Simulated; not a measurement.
# Simulated STM of Al(100)-c(2x2)-Li, hollow site, part 2 of 4

Aim: Tersoff-Hamann images and vacuum spectra of Al(100)-c(2x2)-Li, hollow site.

Plane-wave DFT, PBEsol, built-in PAW (the session's first sound run).

So far, work function, upper face (eV): step 2 (relaxing the slab) 2.21.

## Step 3: Images and spectra

This step: plane-wave DFT, PBEsol, built-in PAW; Tersoff-Hamann images.

In the Tersoff-Hamann model the current follows the density of the states between the Fermi level and the bias, at the tip's place. That density is a faint tail, so the mesh is dense, empty bands are added and converged tightly, and narrow windows give the spectrum.

The input, input.yaml:

```yaml
crystal:
  lattice:
    - [4.05, 0.0, 0.0]
    - [0.0, 4.05, 0.0]
    - [0.0, 0.0, 24.6071484915]
  atoms:
    - { symbol: Al, position: [0.0, 0.5, 0.3454280777] }
    - { symbol: Al, position: [0.5, 0.0, 0.3454280777] }
    - { symbol: Al, position: [0.0, 0.0, 0.4277212373] }
    - { symbol: Al, position: [0.5, 0.5, 0.4277212373] }
    - { symbol: Al, position: [0.0, 0.5, 0.5112132772] }
    - { symbol: Al, position: [0.5, 0.0, 0.5109729919] }
    - { symbol: Al, position: [0.0, 0.0, 0.592724569] }
    - { symbol: Al, position: [0.5, 0.5, 0.592724569] }
    - { symbol: Li, position: [0.5, 0.0, 0.6691670361] }
kpoints:
  mp_grid: { grid: [16, 16, 1] }
hamiltonian:
  xc: pbesol
scf:
  occupations: { method: fermi_dirac, width: 0.05 }
  convergence: { dr2_threshold: 1.0e-09 }
  n_extra_bands: 20
efield:
  axis: 3
  dipole_correction: true
  ramp_position: 0.97
  ramp_width: 0.06
output:
  band_densities:
    - { e_range: [-0.1, 0] }
    - { e_range: [-0.5, 0] }
    - { e_range: [-1.0, 0] }
    - { e_range: [0, 0.1] }
    - { e_range: [0, 0.5] }
    - { e_range: [0, 1.0] }
    - { e_range: [-2.0, -1.8] }
    - { e_range: [-1.8, -1.6] }
    - { e_range: [-1.6, -1.4] }
    - { e_range: [-1.4, -1.2] }
    - { e_range: [-1.2, -1.0] }
    - { e_range: [-1.0, -0.8] }
    - { e_range: [-0.8, -0.6] }
    - { e_range: [-0.6, -0.4] }
    - { e_range: [-0.4, -0.2] }
    - { e_range: [-0.2, 0.0] }
    - { e_range: [0.0, 0.2] }
    - { e_range: [0.2, 0.4] }
    - { e_range: [0.4, 0.6] }
    - { e_range: [0.6, 0.8] }
    - { e_range: [0.8, 1.0] }
    - { e_range: [1.0, 1.2] }
    - { e_range: [1.2, 1.4] }
    - { e_range: [1.4, 1.6] }
    - { e_range: [1.6, 1.8] }
    - { e_range: [1.8, 2.0] }
  band_residual_tolerance: 0.0001
  dos: { projected: true, e_range: [-5, 4] }
  write_potential: true
  write_density: true
  volumetric_format: npy
```

The run is started by

```console
dft run input.yaml --threads 2 --pin off --max-ram 3072MiB --backend cpu --events-out ev --progress --plain --runs-dir out
```

Numbers of over 12 decimals in the logs are rounded to 6 here.

The program printed:

```text
[...]
Crystal: 9 atoms, lattice volume = 403.619 Å³
Basis set: ecut = 420 eV, 7915 PW (Γ)
Bands: 34, of which v1, the nominal top of the filled ones, is band 14 counted from 1 (13 counted from 0)
Symmetry: 8 space group operations
[...]
k-points: 45 of 256
[...]
SCF iter   1: F=—  HF=-4397.511705 eV  |F-HF|=—  |Δ(HF+E_count)|=         —  Δρ=1.29e-3  dr2=4.06e-2  ethr=1.77e-3  p=0.172 e·Å  D=7.72e-2 V/Å  ΔV_dip=-1.90 eV  dr2_dipole=3.44e-3  V_vac-E_F(+/−)=2.29/4.18 eV  ⟨swp⟩=8.5  Hψ=9476  notcnv=0  defer=252
[...]
SCF iter   9: F=-4397.509665 eV  HF=-4397.509665 eV  |F-HF|=3.47e-10  |Δ(HF+E_count)|=   7.89e-9  Δρ=2.04e-7  dr2=4.96e-10  ethr=3.70e-12  p=0.193 e·Å  D=8.67e-2 V/Å  ΔV_dip=-2.13 eV  dr2_dipole=4.18e-11  V_vac-E_F(+/−)=2.17/4.30 eV  ⟨swp⟩=21.6  Hψ=13281  notcnv=0
SCF 1 converged in 9 iterations: F = -4397.509665 eV  dr2 = 4.96e-10
[...]
SCF converged after 9 iterations
Free energy (F): -4397.509665 eV
[...]
Internal energy: -4397.478109 eV  (E = F + TS)
E sigma→0 (E₀):  -4397.493887 eV
Entropy (-TS):   -0.031557 eV (-3.506 meV/atom)
Fermi energy:    0.663970 eV
Dipole field:    D = 0.086736 V/Å  (p = 0.193468 e·Å, saw-weighted, corrected)
Work function:   Φ+ = 2.1690 eV   Φ− = 4.3034 eV
[...]
--- Band table (eV; the first three rows and the last of 45) ---
  k-point 0: bands = [... 10 lower, -0.4962, -0.4852, 0.5450, 0.8287, 0.8654, 1.3037, 1.3037, 2.2109, ... 16 higher]
  k-point 1: bands = [... 10 lower, -0.4390, 0.1241, 0.5816, 0.8036, 0.8968, 1.3357, 1.4141, 2.2440, ... 16 higher]
  k-point 2: bands = [... 10 lower, -0.3358, -0.0522, 0.7040, 0.8969, 1.2863, 1.4318, 2.2182, 2.3410, ... 16 higher]
  k-point 44: bands = [... 10 lower, -2.3004, -2.2728, -2.1196, 0.0773, 0.0773, 0.3476, 0.5772, 2.4586, ... 16 higher]
--- Band densities, each state counted as filled ---
  window                                       electrons  max residual (eV)  cut levels
  e_range: [-0.1, 0]                            0.414062             5.1e-6           0
  e_range: [-0.5, 0]                            1.898438             6.9e-6           0
  e_range: [-1, 0]                              3.601562             6.9e-6           0
  e_range: [0, 0.1]                             0.406250             2.5e-5           0
  e_range: [0, 0.5]                             2.546875             4.4e-5           0
  e_range: [0, 1]                               4.734375             4.7e-5           0
  e_range: [-2, -1.8]                           1.093750             6.7e-6           0
  e_range: [-1.8, -1.6]                         0.500000             4.7e-6           0
  e_range: [-1.6, -1.4]                         0.812500             6.4e-6           0
  e_range: [-1.4, -1.2]                         0.703125             4.7e-6           0
  e_range: [-1.2, -1]                           0.734375             4.2e-6           0
  e_range: [-1, -0.8]                           0.593750             4.1e-6           0
  e_range: [-0.8, -0.6]                         0.906250             4.2e-6           0
  e_range: [-0.6, -0.4]                         0.609375             5.4e-6           0
  e_range: [-0.4, -0.2]                         0.820312             5.2e-6           0
  e_range: [-0.2, 0]                            0.671875             6.9e-6           0
  e_range: [0, 0.2]                             0.851562             4.3e-5           0
  e_range: [0.2, 0.4]                           1.226562             3.6e-5           0
  e_range: [0.4, 0.6]                           0.750000             4.4e-5           0
  e_range: [0.6, 0.8]                           0.765625             4.7e-5           0
  e_range: [0.8, 1]                             1.140625             3.1e-5           0
  e_range: [1, 1.2]                             0.640625             2.9e-5           0
  e_range: [1.2, 1.4]                           0.812500             3.5e-5           0
  e_range: [1.4, 1.6]                           0.820312             3.3e-5           0
  e_range: [1.6, 1.8]                           1.046875             3.8e-5           0
  e_range: [1.8, 2]                             1.023438             3.9e-5           0
```

Run time: 12 s. Hardware: 2 threads of AMD EPYC 9R45, shared host; peak memory 1.1 GiB; 24 s of CPU time.

Reading the cycles: dr2 is the Hartree energy of the density residual (eV), the measure of convergence; HF is the Harris–Foulkes estimate of the energy, which meets the free energy F at convergence.

Numbers from this step:

* energy at zero smearing: -4397.4939 eV
* work function, upper face: 2.169 eV
* work function, lower face: 4.303 eV
* dipole along the normal: 0.1935 e·Å
* decay constant at -0.1 V: 0.6437 Å⁻¹
* decay constant at -0.5 V: 0.6636 Å⁻¹
* decay constant at -1 V: 0.6800 Å⁻¹
* decay constant at +0.1 V: 0.6377 Å⁻¹
* decay constant at +0.5 V: 0.6430 Å⁻¹
* decay constant at +1 V: 0.6401 Å⁻¹
* step between the vacuum levels: -2.134 eV

Tip height over the top atom over a1 and a2. Constant current at the density 2.079e-04 e/Å^3, sample bias +0.1 V.

Ten even steps from '0' (3.44 Å) to '9' (3.55 Å), each cell a mean:
```
555566677889999999998877666555
555556677888999999988877665555
444555667788899999888776655544
344445566777888888877766554444
333344556677778887777665544333
222333445566777777766554433322
111223344556666666665544332211
111112334455566666555443321111
000111223445555555554432211100
000011223344555555544332211000
000001123344555555544332110000
000011223344555555544332211000
000011223344555555544332211000
001112233445556665554433221110
111222334555666666655543322211
222233445566677777666554433222
333334455667777877776655443333
334445566777888888877766554443
444455667788889998888776655444
555556677888999999988877665555
555566677889999999998877666555
555566778889999999998887766555
```
Columns: a1 from 0 to 0.967; rows upwards: a2 from 0 to 0.967.

Tip height over the top atom over a1 and a2. Constant current at the density 9.110e-04 e/Å^3, sample bias +0.5 V.

Ten even steps from '0' (3.43 Å) to '9' (3.56 Å), each cell a mean:
```
555666778889999999998887766655
555566677889999999998877666555
445555667788899999888776655554
444445566778888888887766554444
333344556677788888777665544333
222333445566777777766554433322
112223344556666766665544332221
111122334455666666655443322111
000111233445556665554433211100
000011223344555555544332211000
000001223344555555544332210000
000011223344555555544332211000
000011223445556665554432211000
001112233455566666555433221110
111223344556666666665544332211
222233445566677777666554433222
333344455667778887776655444333
344445566777888888877766554444
444555667788889998888776655544
555556677888999999988877665555
555666777889999999998877766655
555666778889999999998887766655
```
Columns: a1 from 0 to 0.967; rows upwards: a2 from 0 to 0.967.

Tip height over the top atom over a1 and a2. Constant current at the density 1.350e-04 e/Å^3, sample bias -0.1 V.

Values in Å, 12 rows by 16 columns, each cell a mean:
```
3.50 3.50 3.51 3.52 3.53 3.54 3.55 3.55 3.55 3.55 3.54 3.53 3.52 3.51 3.51 3.50
3.49 3.49 3.50 3.51 3.52 3.53 3.54 3.54 3.54 3.54 3.53 3.53 3.51 3.50 3.50 3.49
3.47 3.48 3.49 3.49 3.51 3.52 3.52 3.53 3.53 3.53 3.52 3.51 3.50 3.49 3.48 3.48
3.46 3.46 3.47 3.48 3.49 3.50 3.51 3.52 3.52 3.51 3.51 3.50 3.49 3.48 3.47 3.46
3.44 3.45 3.46 3.47 3.48 3.49 3.50 3.51 3.51 3.50 3.50 3.49 3.47 3.46 3.45 3.45
3.44 3.44 3.45 3.46 3.47 3.48 3.50 3.50 3.50 3.50 3.49 3.48 3.47 3.46 3.45 3.44
3.44 3.44 3.45 3.46 3.47 3.49 3.50 3.50 3.50 3.50 3.49 3.48 3.47 3.46 3.45 3.44
3.45 3.45 3.46 3.47 3.48 3.49 3.50 3.51 3.51 3.51 3.50 3.49 3.48 3.47 3.46 3.45
3.46 3.47 3.48 3.49 3.50 3.51 3.52 3.52 3.52 3.52 3.51 3.50 3.49 3.48 3.47 3.47
3.48 3.48 3.49 3.50 3.51 3.52 3.53 3.54 3.54 3.53 3.53 3.52 3.51 3.50 3.49 3.48
3.50 3.50 3.50 3.51 3.52 3.53 3.54 3.55 3.55 3.54 3.54 3.53 3.52 3.51 3.50 3.50
3.50 3.50 3.51 3.52 3.53 3.54 3.55 3.55 3.55 3.55 3.54 3.53 3.52 3.51 3.51 3.50
```
Columns: a1 from 0 to 0.967; rows upwards: a2 from 0 to 0.967.

Tip height over the top atom over a1 and a2. Constant current at the density 1.752e-04 e/Å^3, sample bias -1 V.

Ten even steps from '0' (3.445 Å) to '9' (3.534 Å), each cell a mean:
```
777777788899999999999888777777
666677788899999999999888777666
666666778888999999988887766666
555556677788899999888777665555
444455566778888888887766555444
333344556677788888777665544333
222233445667777877776654433222
111223344566777777766544332211
000112334556677777665543321100
000012234456677777665443221000
000011234455667776655443211000
000011234456677777665443211000
000112234556677777665543221100
111122344566677777666544322111
222233445566777777766554433222
223334455677788888777655443332
444445566777888888877766554444
445556667788889998888776665554
555666777888999999988877766655
666677778889999999998887777666
777777788899999999999888777777
777777888999999999999988877777
```
Columns: a1 from 0 to 0.967; rows upwards: a2 from 0 to 0.967.

Density over a1 and a2. Constant height 3.5 Å over the top atom, sample bias -0.1 V.

Ten even steps from '0' (1.25 × 1e-4 e/Å³) to '9' (1.45 × 1e-4 e/Å³), each cell a mean:
```
555556677889999999998877665555
444555667788999999988776655544
444455566778899999887766555444
333444556677888888877665544433
233334455667777777776655443333
222233344556677777665544333222
111122334455666666655443322111
011112233445555655554433221111
000011223344555555544332211000
000001122334455555443322110000
000001122334455555443322110000
000001122334455555443322110000
000011223344455555444332211000
000112223444555555544432221100
111122334455566666555443322111
222223344556667776665544332222
222333445566777777766554433322
333344556677788888777665544333
444445566778888988887766554444
444555667788999999988776655544
555556677889999999998877665555
555556677889999999998877665555
```
Columns: a1 from 0 to 0.967; rows upwards: a2 from 0 to 0.967.

The local density of states 4 A over the top atom by energy, zero at the Fermi level; values in e/(Å³ eV):

```
energy (eV)  mean over the cell  over Li (atom 9)  over Al (atom 7)
      -1.90              1.2e-5            1.2e-5            1.3e-5
      -1.70              4.2e-6            4.1e-6            4.4e-6
      -1.50              1.3e-5            1.3e-5            1.3e-5
      -1.30              9.7e-6            8.3e-6            1.0e-5
      -1.10              9.4e-6            1.0e-5            9.7e-6
      -0.90              8.2e-6            8.2e-6            8.7e-6
      -0.70              1.1e-5            9.3e-6            1.1e-5
      -0.50              1.2e-5            8.7e-6            1.3e-5
      -0.30              1.0e-5            1.1e-5            1.1e-5
      -0.10              4.1e-4            4.2e-4            4.1e-4
      -0.05              7.2e-4            7.5e-4            7.2e-4
       0.05             0.00111           0.00116           0.00112
       0.10              9.6e-4           0.00100            9.6e-4
       0.30              8.4e-4            8.8e-4            8.5e-4
       0.50              8.4e-4            9.1e-4            8.5e-4
       0.70              8.0e-4            8.7e-4            8.0e-4
       0.90              7.2e-4            7.7e-4            7.2e-4
       1.10              9.4e-4           0.00108            9.5e-4
       1.30              9.2e-4           0.00109            9.3e-4
       1.50             0.00172           0.00194           0.00172
       1.70             0.00444           0.00467           0.00447
       1.90             0.00332           0.00378           0.00333
```

States from -1 to 0 eV. Table of planar mean of the window's density by height over the top atom:

```
height over the top atom (Å)  planar mean of the window's density (e/Å³)
                        1.50                                     0.00219
                        1.75                                     0.00164
                        2.00                                     0.00122
                        2.25                                      9.0e-4
                        2.50                                      6.5e-4
                        2.75                                      4.7e-4
                        3.00                                      3.4e-4
                        3.25                                      2.4e-4
                        3.50                                      1.8e-4
                        3.75                                      1.3e-4
                        4.00                                      8.9e-5
                        4.25                                      6.3e-5
                        4.50                                      4.5e-5
                        4.75                                      3.2e-5
                        5.00                                      2.2e-5
                        5.25                                      1.6e-5
                        5.50                                      1.1e-5
                        5.75                                      7.6e-6
                        6.00                                      5.3e-6
                        6.25                                      3.6e-6
                        6.50                                      2.5e-6
                        6.75                                      1.7e-6
```

Projected DOS per atom over height of the atomic layer and energy from the Fermi level. Layers: Al2 Al2 Al2 Al2 Li from below.

Ten even steps from '_' (0.010 states/eV) to '@' (0.629 states/eV), each cell a mean:
```
%%####**--
####****--
@@%%@@%%--
%%**##**++
%%####%%**
%%**##%%++
**++++++##
##****%%++
%%++++%%**
@@****@@%%
##++++##__
##++++%%__
##++++##__
%%++++%%..
%%++++@@..
##++**##__
++++++**__
**++++##__
++====**__
++++++**__
++++==**__
--======__
```
Columns: height of the atomic layer (Å) from 8.5 to 16.5; rows upwards: energy from the Fermi level (eV) from -4.97 to 3.92.

Band density in the ca plane at fractional y = 0.000, with atoms of Al and Li within 0.2 Å of it.

Values in units of 1e-3 Å⁻³, 6 rows by 16 columns, each cell a mean:
```
1.3 1.5 2.3 1.7 2.5 2.7 3.3 1.4 2.8 1.8 1.2 0.5 0.2 0.0 0.0 0.0
2.5 2.0 3.1 2.8 2.7 2.7 2.6 2.3 2.2 1.7 1.4 0.6 0.2 0.1 0.0 0.0
2.9 1.0 3.3 2.4 2.6 1.0 1.6 1.8 1.7 1.6 1.5 0.6 0.2 0.1 0.0 0.0
3.0 1.3 3.3 2.4 2.7 1.4 1.8 1.9 1.7 1.5 1.5 0.6 0.2 0.1 0.0 0.0
2.1 1.9 3.0 2.7 2.6 2.8 2.9 2.3 2.4 1.8 1.3 0.6 0.2 0.1 0.0 0.0
1.2 1.4 2.0 1.2 2.5 2.6 3.3 1.0 2.8 1.8 1.2 0.5 0.2 0.0 0.0 0.0
```
Columns run along c (16.0 Å, from fractional 0.31 to 0.96 of the cell), rows up along a (4.0 Å). Atoms in or near the plane, at fractional coordinates: Al at (0.35, 0.50), Al at (0.43, 0.00), Al at (0.51, 0.50), Al at (0.59, 0.00), Li at (0.67, 0.50).

Band density in the ca plane at fractional y = 0.000, with atoms of Al and Li within 0.2 Å of it.

Values in units of 1e-2 Å⁻³, 6 rows by 16 columns, each cell a mean:
```
0.8 0.8 1.1 0.9 1.3 1.0 1.4 0.8 1.4 0.6 0.2 0.1 0.0 0.0 0.0 0.0
1.3 1.2 1.4 1.2 1.5 1.2 1.3 1.2 1.1 0.5 0.2 0.1 0.0 0.0 0.0 0.0
1.3 0.6 1.4 0.9 1.4 0.6 0.9 0.8 0.7 0.5 0.2 0.1 0.0 0.0 0.0 0.0
1.4 0.8 1.4 0.9 1.5 0.8 1.0 0.9 0.8 0.4 0.2 0.1 0.0 0.0 0.0 0.0
1.1 1.1 1.3 1.2 1.4 1.2 1.4 1.2 1.2 0.6 0.2 0.1 0.0 0.0 0.0 0.0
0.7 0.7 0.9 0.7 1.3 0.9 1.4 0.6 1.4 0.6 0.2 0.1 0.0 0.0 0.0 0.0
```
Columns run along c (16.0 Å, from fractional 0.31 to 0.96 of the cell), rows up along a (4.0 Å). Atoms in or near the plane, at fractional coordinates: Al at (0.35, 0.50), Al at (0.43, 0.00), Al at (0.51, 0.50), Al at (0.59, 0.00), Li at (0.67, 0.50).

Band density in the ca plane at fractional y = 0.000, with atoms of Al and Li within 0.2 Å of it.

Values in units of 1e-2 Å⁻³, 6 rows by 16 columns, each cell a mean:
```
1.4 1.6 2.1 1.7 2.5 1.9 2.5 1.6 2.8 1.1 0.3 0.1 0.0 0.0 0.0 0.0
2.4 2.3 2.5 2.4 2.8 2.4 2.4 2.4 2.2 0.9 0.3 0.1 0.0 0.0 0.0 0.0
2.3 1.1 2.2 1.6 2.5 1.1 1.7 1.5 1.2 0.8 0.3 0.1 0.0 0.0 0.0 0.0
2.4 1.4 2.3 1.8 2.7 1.5 1.9 1.7 1.4 0.7 0.3 0.1 0.0 0.0 0.0 0.0
2.1 2.2 2.5 2.5 2.7 2.3 2.5 2.4 2.4 1.0 0.3 0.1 0.0 0.0 0.0 0.0
1.3 1.4 1.8 1.3 2.4 1.8 2.4 1.2 2.9 1.1 0.3 0.1 0.0 0.0 0.0 0.0
```
Columns run along c (16.0 Å, from fractional 0.31 to 0.96 of the cell), rows up along a (4.0 Å). Atoms in or near the plane, at fractional coordinates: Al at (0.35, 0.50), Al at (0.43, 0.00), Al at (0.51, 0.50), Al at (0.59, 0.00), Li at (0.67, 0.50).

By hand: a state at energy E under a flat barrier decays with κ = 0.512 √(barrier in eV) Å⁻¹. For the window at +0.1 V the mean barrier is 2.17 − (+0.05) = 2.12 eV, so κ = 0.75 Å⁻¹ for states at the zone centre; the fit gives 0.64 Å⁻¹. It is smaller, as where the barrier has not reached its full height so near the surface.

Over the biases and setpoints the corrugation runs from 0.089 to 0.16 Å.

(Continued in part 3 of 4.)

[Logs are printed without paths, hosts, clocks, repeated set-up lines and the standing remarks that a program may print on its own settings, such as how far it seeks lower states.]

[Hosts, paths, dates, database ids (printed as entryN), source tags and the programs' standing remarks are cut or masked in the printed files.]
